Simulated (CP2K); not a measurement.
# NEXAFS of thiophene dioxide from linear-response TDDFT

Where do the core excitations of thiophene dioxide lie (C K edge), and which settings decide that?

Main program and level: CP2K 2026.2; linear-response TDDFT with core-valence separation, all-electron GAPW.

**1. Set-up**

Bond lengths: O1–S2 1.448 Å, S2–O3 1.448 Å, S2–C4 1.738 Å, C4–C5 1.340 Å, C5–C6 1.445 Å, S2–C7 1.738 Å, C6–C7 1.340 Å, C4–H8 1.076 Å, C5–H9 1.082 Å, C6–H10 1.082 Å, C7–H11 1.076 Å. Angles: O1–S2–O3 121.8°, O1–S2–C4 109.5°, O1–S2–C7 109.5°, O3–S2–C4 109.5°, O3–S2–C7 109.5°, C4–S2–C7 93.1°, S2–C4–C5 109.7°, S2–C4–H8 122.1°, C5–C4–H8 128.1°, C4–C5–C6 113.7°, C4–C5–H9 124.2°, C6–C5–H9 122.0°, C5–C6–C7 113.7°, C5–C6–H10 122.0°.

**2. Relaxing the start structure**

The start structure is a rough guess, built from the bonding pattern.

run.inp reads:

```
&GLOBAL
  PROJECT mol
  RUN_TYPE GEO_OPT
  PRINT_LEVEL LOW
  PREFERRED_DIAG_LIBRARY SCALAPACK
&END GLOBAL
&MOTION
  &GEO_OPT
    OPTIMIZER BFGS
    MAX_ITER 60
    MAX_FORCE 6.0E-4
    MAX_DR 6.0E-3
    RMS_DR 3.0E-3
  &END GEO_OPT
&END MOTION
&FORCE_EVAL
  &DFT
    BASIS_SET_FILE_NAME BASIS_MOLOPT_UZH
    POTENTIAL_FILE_NAME POTENTIAL_UZH
    CHARGE 0
    &MGRID
      CUTOFF 320
      REL_CUTOFF 40
    &END MGRID
    &SCF
      EPS_SCF 1.0E-6
      MAX_SCF 60
    &END SCF
    &XC
      &XC_FUNCTIONAL PBE
      &END XC_FUNCTIONAL
    &END XC
  &END DFT
  &SUBSYS
    &CELL
      ABC 12 12 12
      PERIODIC XYZ
    &END CELL
    &TOPOLOGY
      &CENTER_COORDINATES
      &END CENTER_COORDINATES
    &END TOPOLOGY
    &COORD
      O     1.993800    0.281200    1.259100
      S     1.299300   -0.114100    0.051400
      O     2.006800   -0.632600   -1.100900
      C     0.230500    1.161500   -0.448500
      C    -1.042500    0.768400   -0.303300
      C    -1.180900   -0.573200    0.215400
      C    -0.011000   -1.180800    0.457200
      H     0.597100    2.105600   -0.812100
      H    -1.900400    1.381600   -0.545500
      H    -2.148700   -1.026000    0.385400
      H     0.156000   -2.171700    0.841800
    &END COORD
    &KIND O
      BASIS_SET TZV2P-MOLOPT-PBE-GTH-q6
      POTENTIAL GTH-PBE-q6
    &END KIND
    &KIND S
      BASIS_SET TZV2P-MOLOPT-PBE-GTH-q6
      POTENTIAL GTH-PBE-q6
    &END KIND
    &KIND C
      BASIS_SET TZV2P-MOLOPT-PBE-GTH-q4
      POTENTIAL GTH-PBE-q4
    &END KIND
    &KIND H
      BASIS_SET TZV2P-MOLOPT-PBE-GTH-q1
      POTENTIAL GTH-PBE-q1
    &END KIND
  &END SUBSYS
&END FORCE_EVAL
```

Command:

```console
OMP_NUM_THREADS=4 cp2k.psmp -i run.inp -o run.out
```

Numbers of over 12 decimals in the logs are rounded to 6 here.

Log:

```text
 [... set-up and first SCF ...]
    17 DIIS/Diag.  0.12E-05    0.8     0.00000091       -67.3126786683 -5.26E-13
  *** SCF run converged in    17 steps ***
  Electronic density on regular grids:        -37.9999999677        0.0000000323
  Core density on regular grids:               37.9999999975       -0.0000000025
  Total charge density on r-space grids:        0.0000000298
  Total charge density g-space grids:           0.0000000298
  Overlap energy of the core charge distribution:               3.84031e-06
[...]
Total charge density on r-space grids:        0.0000000610
  Total charge density g-space grids:           0.0000000610
  Overlap energy of the core charge distribution:               3.30488e-06
  Self energy of the core charge distribution:               -166.208350
  Core Hamiltonian energy:                                     47.878919
  Hartree energy:                                              68.720303
  Exchange-correlation energy:                                -17.707046
  Total energy:                                               -67.316170
 ENERGY| Total FORCE_EVAL ( QS ) energy [hartree]            -67.316170
```

Run time: 1.9 min. Hardware: 4 threads of Arm Neoverse V1, shared host; peak memory 1.1 GiB; 5 min of CPU time.

The optimisation converged. Bond lengths (Å): O1–S2 1.457, S2–O3 1.457, S2–C4 1.788, S2–C7 1.787, C4–C5 1.341, C5–C6 1.481, C6–C7 1.342, C–H 1.086 to 1.089.

**3. C K edge, PBEh(45%), aug-cc-pVDZ**

One atom of each bonding pattern is excited: C4 (bonded to C, S and H), counted 2 times and C5 (bonded to 2 C and H), counted 2 times.

run.inp reads:

```
&GLOBAL
  PROJECT mol
  RUN_TYPE ENERGY
  PRINT_LEVEL LOW
  PREFERRED_DIAG_LIBRARY SCALAPACK
&END GLOBAL
&FORCE_EVAL
  &DFT
    BASIS_SET_FILE_NAME EMSL_BASIS_SETS
    POTENTIAL_FILE_NAME POTENTIAL
    AUTO_BASIS RI_XAS MEDIUM
    CHARGE 0
    &MGRID
      CUTOFF 300
      REL_CUTOFF 50
      NGRIDS 5
    &END MGRID
    &QS
      METHOD GAPW
    &END QS
    &POISSON
      PERIODIC NONE
      PSOLVER WAVELET
    &END POISSON
    &SCF
      SCF_GUESS ATOMIC
      EPS_SCF 1.0E-07
      MAX_SCF 60
    &END SCF
    &XC
      &XC_FUNCTIONAL
        &HYB_GGA_XC_PBEH
          _BETA 0.45
        &END HYB_GGA_XC_PBEH
      &END XC_FUNCTIONAL
      &HF
        FRACTION 0.45
        &MEMORY
          MAX_MEMORY 6000
        &END MEMORY
      &END HF
    &END XC
    &XAS_TDP
      &DONOR_STATES
        DEFINE_EXCITED BY_INDEX
        ATOM_LIST 4 5
        STATE_TYPES 1s 1s
        N_SEARCH 11
        LOCALIZE
      &END DONOR_STATES
      TAMM_DANCOFF T
      N_EXCITED 30
      GRID C 150 200
      &KERNEL
        RI_REGION 3
        &XC_FUNCTIONAL
          &HYB_GGA_XC_PBEH
            _BETA 0.45
          &END HYB_GGA_XC_PBEH
        &END XC_FUNCTIONAL
        &EXACT_EXCHANGE
          FRACTION 0.45
        &END EXACT_EXCHANGE
      &END KERNEL
    &END XAS_TDP
    &LOCALIZE
    &END LOCALIZE
  &END DFT
  &SUBSYS
    &CELL
      ABC 13 13 13
      PERIODIC NONE
    &END CELL
    &TOPOLOGY
      &CENTER_COORDINATES
      &END CENTER_COORDINATES
    &END TOPOLOGY
    &COORD
      O     2.044684    0.266255    1.259342
      S     1.320348   -0.110431    0.052242
      O     2.046287   -0.613549   -1.107023
      C     0.207012    1.195575   -0.449079
      C    -1.061691    0.783747   -0.307024
      C    -1.197064   -0.594047    0.219216
      C    -0.029060   -1.207302    0.463449
      H     0.599480    2.140124   -0.814162
      H    -1.930211    1.390860   -0.556211
      H    -2.171262   -1.049249    0.389031
      H     0.171477   -2.201985    0.850219
    &END COORD
    &KIND O
      BASIS_SET aug-cc-pVDZ
      POTENTIAL ALL
    &END KIND
    &KIND S
      BASIS_SET aug-cc-pVDZ
      POTENTIAL ALL
    &END KIND
    &KIND C
      BASIS_SET aug-cc-pVDZ
      POTENTIAL ALL
    &END KIND
    &KIND H
      BASIS_SET aug-cc-pVDZ
      POTENTIAL ALL
    &END KIND
  &END SUBSYS
&END FORCE_EVAL
```

Log:

```text
[banner, memory and clock lines left out]
 [... set-up lines ...]
 [... banner ...]
 TOTAL NUMBERS AND MAXIMUM NUMBERS
  Total number of            - Atomic kinds:                                   4
                             - Atoms:                                         11
                             - Shell sets:                                    76
                             - Shells:                                        85
                             - Primitive Cartesian functions:                154
                             - Cartesian basis functions:                    215
                             - Spherical basis functions:                    201
  Maximum angular momentum of the orbital basis functions:                     2
 SCF PARAMETERS         Density guess:                                    ATOMIC
                        max_scf:                                              60
                        max_scf_history:                                       0
                        max_diis:                                              4
                        eps_scf:                                        1.00E-07
                        eps_scf_history:                                0.00E+00
                        eps_diis:                                       1.00E-01
                        eps_eigval:                                     1.00E-05
                        level_shift [a.u.]:                             0.000000
                        Mixing method:                           DIRECT_P_MIXING
                        No outer SCF
 Extrapolation method: initial_guess
 Number of electrons:                                                         60
 Number of occupied orbitals:                                                 30
 Number of molecular orbitals:                                                30
 Number of orbital functions:                                                201
 Number of independent orbital functions:                                    201
 SCF WAVEFUNCTION OPTIMIZATION
  Step     Update method      Time    Convergence         Total energy    Change
     1 P_Mix/Diag. 0.40E+00   13.4     1.16627126      -705.3176237301 -7.05E+02
     2 P_Mix/Diag. 0.40E+00    2.1     0.66484113      -704.1374931863  1.18E+00
     3 P_Mix/Diag. 0.40E+00    2.2     0.38355789      -703.5729244120  5.65E-01
     4 P_Mix/Diag. 0.40E+00    2.2     0.22593242      -703.2897205369  2.83E-01
     5 P_Mix/Diag. 0.40E+00    2.2     0.13440805      -703.1404479981  1.49E-01
     6 P_Mix/Diag. 0.40E+00    2.1     0.08788009      -703.0585395341  8.19E-02
     7 DIIS/Diag.  0.25E-02    2.1     0.08434380      -703.0122412050  4.63E-02
     8 DIIS/Diag.  0.24E-03    2.1     0.00020896      -702.9470670300  6.52E-02
     9 DIIS/Diag.  0.17E-03    2.1     0.00054024      -702.9470672492 -2.19E-07
    10 DIIS/Diag.  0.23E-03    2.1     0.00022286      -702.9470674209 -1.72E-07
    11 DIIS/Diag.  0.22E-04    2.1     0.00003587      -702.9470675229 -1.02E-07
    12 DIIS/Diag.  0.43E-05    2.1     0.00000451      -702.9470675241 -1.25E-09
    13 DIIS/Diag.  0.32E-05    2.1     0.00000355      -702.9470675242 -1.11E-10
    14 DIIS/Diag.  0.14E-05    2.1     0.00000171      -702.9470675242 -1.32E-11
    15 DIIS/Diag.  0.88E-06    2.1     0.00000047      -702.9470675242 -5.46E-12
    16 DIIS/Diag.  0.71E-06    2.1     0.00000025      -702.9470675242 -5.68E-13
    17 DIIS/Diag.  0.82E-07    2.1     0.00000005      -702.9470675242 -7.96E-13
  *** SCF run converged in    17 steps ***
  Electronic density on regular grids:        -41.9574928171       18.0425071829
  Core density on regular grids:               60.0000000000       -0.0000000000
  Hard and soft densities (Lebedev):         -223.9645085722     -205.9220018244
  Total Rho_soft + Rho1_hard - Rho1_soft      -59.9999995649
  Total charge density (r-space):               0.0000004351
  Total Rho_soft + Rho0_soft (g-space):         0.0000005251
  Overlap energy of the core charge distribution:               1.33375e-05
  Self energy of the core charge distribution:               -439.856615
  Core Hamiltonian energy:                                   -268.583245
  Hartree energy:                                             137.864629
  Exchange-correlation energy:                                -12.455504
  Hartree-Fock Exchange energy:                               -28.648182
  GAPW| Exc from hard and soft atomic rho1:                   -24.576414
  GAPW| local Eh = 1 center integrals:                        -66.691750
  Total energy:                                              -702.947068
  !===========================================================================!
  !                              XAS TDP                                      !
  !    Starting TDDFPT driven X-rays absorption spectroscopy calculations     !
  !===========================================================================!
  # Create and initialize the XAS_TDP environment
 LOCALIZE| The spread relative to a set of orbitals is computed
 LOCALIZE| Orbitals to be localized: Those with index between          1 and       11
 LOCALIZE| Spread defined by the Berry phase operator
 LOCALIZE| Optimal unitary transformation generated by Jacobi algorithm
  XAS_TDP| Reference calculation: Restricted Closed-Shell Kohn-Sham
  XAS_TDP| Tamm-Dancoff Approximation (TDA): On
  XAS_TDP| Transition Dipole Representation: VELOCITY
  XAS_TDP| EPS_PGF_XAS: 1.0E-05 (= EPS_PGF_ORB)
  XAS_TDP| EPS_FILTER: 1.0E-10
  XAS_TDP| Radial Grid(s) Info: Kind,  na,  nr
                                   C, 150, 200
  XAS_TDP| RI Region's Radius:  3.00 Ang
  XAS_TDP| XC Kernel Functional(s) used for the kernel:
 [... set-up lines ...]
  XAS_TDP| Exact Exchange Kernel: Yes
  EXACT_EXCHANGE| Scale: 0.450
  EXACT_EXCHANGE| Potential : Coulomb
  EXACT_EXCHANGE| EPS_SCREENING: 1.0E-08
  XAS_TDP| Overlap matrix occupation:  1.00
  # Localizing core orbitals for better identification
    Spread Functional     sum_in -w_i ln(|z_in|^2)    sum_in w_i(1-|z_in|^2)
                          sum_in w_i(1-|z_in|^2)/n
    Initial Spread (Berry) :                 6.2639708161        6.0407559551
                                             0.5491596323
    Localization by iterative Jacobi rotation
    Localization  for spin   1 converged in   2783 iterations
    Spread Functional     sum_in -w_i ln(|z_in|^2)    sum_in w_i(1-|z_in|^2)
                          sum_in w_i(1-|z_in|^2)/n
    Total Spread (Berry) :                   1.3063594628        1.3041520379
                                             0.1185592762
  # Diagonalize localized MOs wrt the KS matrix in the subspace of each excited
    atom for better donor state identification.
  # Assign the relevant subset of the   11  lowest energy MOs to excited atoms
                    Associated    Associated        Distance to   MO spread (Ang^2)
  Spin  MO index    atom index     atom kind    MO center (Ang)   -w_i ln(|z_ij|^2)
     1         5             5             C          1.741E-05           2.756E-02
     1         6             4             C          2.289E-05           2.756E-02
  # Integrating the xc kernel on the atomic grids ...
      Excited atom, natoms in RI_REGION:
                 4                    9
                 5                    8
  # Computing the RI 3-center Coulomb integrals ...
  # Computing the RI 3-center Exchange integrals for batch    1(/   1) of 2 atoms of kind: C
  # Start of calculations for donor state of type 1s for atom   4 of kind C
    The following localized MO(s) have been associated with the donor state(s)
    based on the overlap with the components of a minimal STO basis:
                                             Spin   MO index     overlap(sum)
                                                1          6          0.98151
    The next best overlap for spin 1 is 0.00000 for MO with index    1
    Mulliken population analysis retricted to the associated MO(s) yields:
                                                  Spin  MO index     charge
                                                     1         6      0.980
    Calculations done:
    First singlet XAS excitation energy (eV):                280.674452
  # Start of calculations for donor state of type 1s for atom   5 of kind C
    The following localized MO(s) have been associated with the donor state(s)
    based on the overlap with the components of a minimal STO basis:
                                             Spin   MO index     overlap(sum)
                                                1          5          0.98192
    The next best overlap for spin 1 is 0.00000 for MO with index    1
    Mulliken population analysis retricted to the associated MO(s) yields:
                                                  Spin  MO index     charge
                                                     1         5      0.981
    Calculations done:
    First singlet XAS excitation energy (eV):                280.795262
  !===========================================================================!
  !     End of TDDFPT driven X-rays absorption spectroscopy calculations      !
  !===========================================================================!
 ENERGY| Total FORCE_EVAL ( QS ) energy [hartree]           -702.947068
```

The job ended after 57 s (4 threads; peak memory 2.4 GiB; 2.7 min of CPU time).

201 basis functions. The leading line of an atom is its first one with 35 % of the strongest within 2.5 eV of its lowest line over the strength cut. The first lines with a strength over 0.0015, states within 0.01 eV together:

```tsv
atom	energy (eV)	states	strength, one atom
C4 (bonded to C, S and H), 2 alike	280.67	1	0.0433
	285.12	1	0.0427
	285.29	1	0.0075
	285.77	1	0.0067
	286.12	1	0.0024
	286.38	1	0.0030
	287.12	1	0.0021
C5 (bonded to 2 C and H), 2 alike	280.80	1	0.0431
	284.80	1	0.0186
	285.12	1	0.0127
	286.56	1	0.0019
	286.83	1	0.0071
	286.92	1	0.0031
	287.03	1	0.0025
```

On this uncorrected scale the thresholds (GW2X ionisation energy less its shift, from the run below) lie at C4 287.5 and C5 287.6 eV; lines above them are discretised continuum.

Broadened with Gaussians of full width 0.5 eV, alike atoms added (oscillator strength per eV; rows of zeros left out):

```tsv
E (eV)	sum	C4	C5
280.00	0.001	0.001	0.000
280.25	0.029	0.023	0.006
280.50	0.178	0.116	0.062
280.75	0.309	0.152	0.157
281.00	0.152	0.050	0.101
281.25	0.021	0.004	0.017
281.50	0.001	0.000	0.001
284.25	0.003	0.000	0.003
284.50	0.029	0.002	0.026
284.75	0.116	0.038	0.078
285.00	0.234	0.148	0.085
285.25	0.207	0.160	0.047
285.50	0.071	0.061	0.010
285.75	0.033	0.032	0.001
286.00	0.025	0.024	0.001
286.25	0.025	0.019	0.006
286.50	0.032	0.013	0.019
286.75	0.050	0.007	0.043
287.00	0.063	0.014	0.050
287.25	0.064	0.017	0.048
287.50	0.049	0.010	0.038
287.75	0.027	0.012	0.015
288.00	0.038	0.028	0.010
288.25	0.059	0.044	0.015
288.50	0.060	0.036	0.023
288.75	0.043	0.015	0.028
289.00	0.037	0.013	0.024
289.25	0.035	0.011	0.024
289.50	0.025	0.007	0.019
289.75	0.021	0.010	0.010
290.00	0.023	0.017	0.006
290.25	0.023	0.018	0.005
290.50	0.017	0.012	0.005
290.75	0.033	0.011	0.022
291.00	0.075	0.009	0.066
291.25	0.064	0.006	0.058
291.50	0.033	0.015	0.018
```

**4. GW2X correction, C K edge**

Changed: GW2X switched on. The orbitals of the earlier run with this functional and basis are copied in, so most of the SCF is skipped.

run.inp, as its differences from that of step 3:

```diff
@@ -25,3 +25,3 @@
     &SCF
-      SCF_GUESS ATOMIC
+      SCF_GUESS RESTART
       EPS_SCF 1.0E-07
@@ -64,2 +64,4 @@
       &END KERNEL
+      &GW2X
+      &END GW2X
     &END XAS_TDP
```

Log:

```text
 [... SCF ...]
 Total energy:                                              -702.947068
 [...]
  # Start of calculations for donor state of type 1s for atom   4 of kind C
    The following localized MO(s) have been associated with the donor state(s)
    based on the overlap with the components of a minimal STO basis:
                                             Spin   MO index     overlap(sum)
                                                1          6          0.98151
    The next best overlap for spin 1 is 0.00000 for MO with index    1
    Mulliken population analysis retricted to the associated MO(s) yields:
                                                  Spin  MO index     charge
                                                     1         6      0.980
    - GW2X correction for donor MO with spin  1 and MO index    6:
                             iteration                convergence (eV)
                                     1                       11.287865
                                     2                        2.386398
                                     3                        0.039800
                                     4                        0.000010
      Final GW2X shift for this donor MO (eV):   5.394775
    Calculations done:
    First singlet XAS excitation energy (eV):                286.069228
    Ionization potentials for XPS (GW2X):                    292.924710
  # Start of calculations for donor state of type 1s for atom   5 of kind C
    The following localized MO(s) have been associated with the donor state(s)
    based on the overlap with the components of a minimal STO basis:
                                             Spin   MO index     overlap(sum)
                                                1          5          0.98192
    The next best overlap for spin 1 is 0.00000 for MO with index    1
    Mulliken population analysis retricted to the associated MO(s) yields:
                                                  Spin  MO index     charge
                                                     1         5      0.981
    - GW2X correction for donor MO with spin  1 and MO index    5:
                             iteration                convergence (eV)
                                     1                       11.266051
                                     2                        1.913960
                                     3                        0.022788
                                     4                        0.000003
      Final GW2X shift for this donor MO (eV):   5.901809
    Calculations done:
    First singlet XAS excitation energy (eV):                286.697068
    Ionization potentials for XPS (GW2X):                    293.530154
  !===========================================================================!
  !     End of TDDFPT driven X-rays absorption spectroscopy calculations      !
  !===========================================================================!
 ENERGY| Total FORCE_EVAL ( QS ) energy [hartree]           -700.929595
```

The job ended after 25 s (4 threads; peak memory 2.4 GiB).

The closing ENERGY line (-700.930 Ha) differs from the SCF total energy (-702.947 Ha); it is printed after the GW2X step and isn't used here.

Against PBEh(45%) in aug-cc-pVDZ, the leading lines move by +5.40 eV (C4, to 286.07) and +5.90 eV (C5, to 286.70).

```tsv
atom	GW2X shift (eV)	core ionisation energy (eV)	leading line (eV)	term value (eV)
C4	5.39	292.92	286.07	6.85
C5	5.90	293.53	286.70	6.83
```

(Continued in part 2 of 2.)

[Banner, clock and machine lines of the logs are left out without a mark of their own.]

[Logs are printed without paths, hosts, clocks, repeated set-up lines and the standing remarks that a program may print on its own settings, such as how far it seeks lower states.]

[Hosts, paths, dates, database ids (printed as entryN), source tags and the programs' standing remarks are cut or masked in the printed files.]
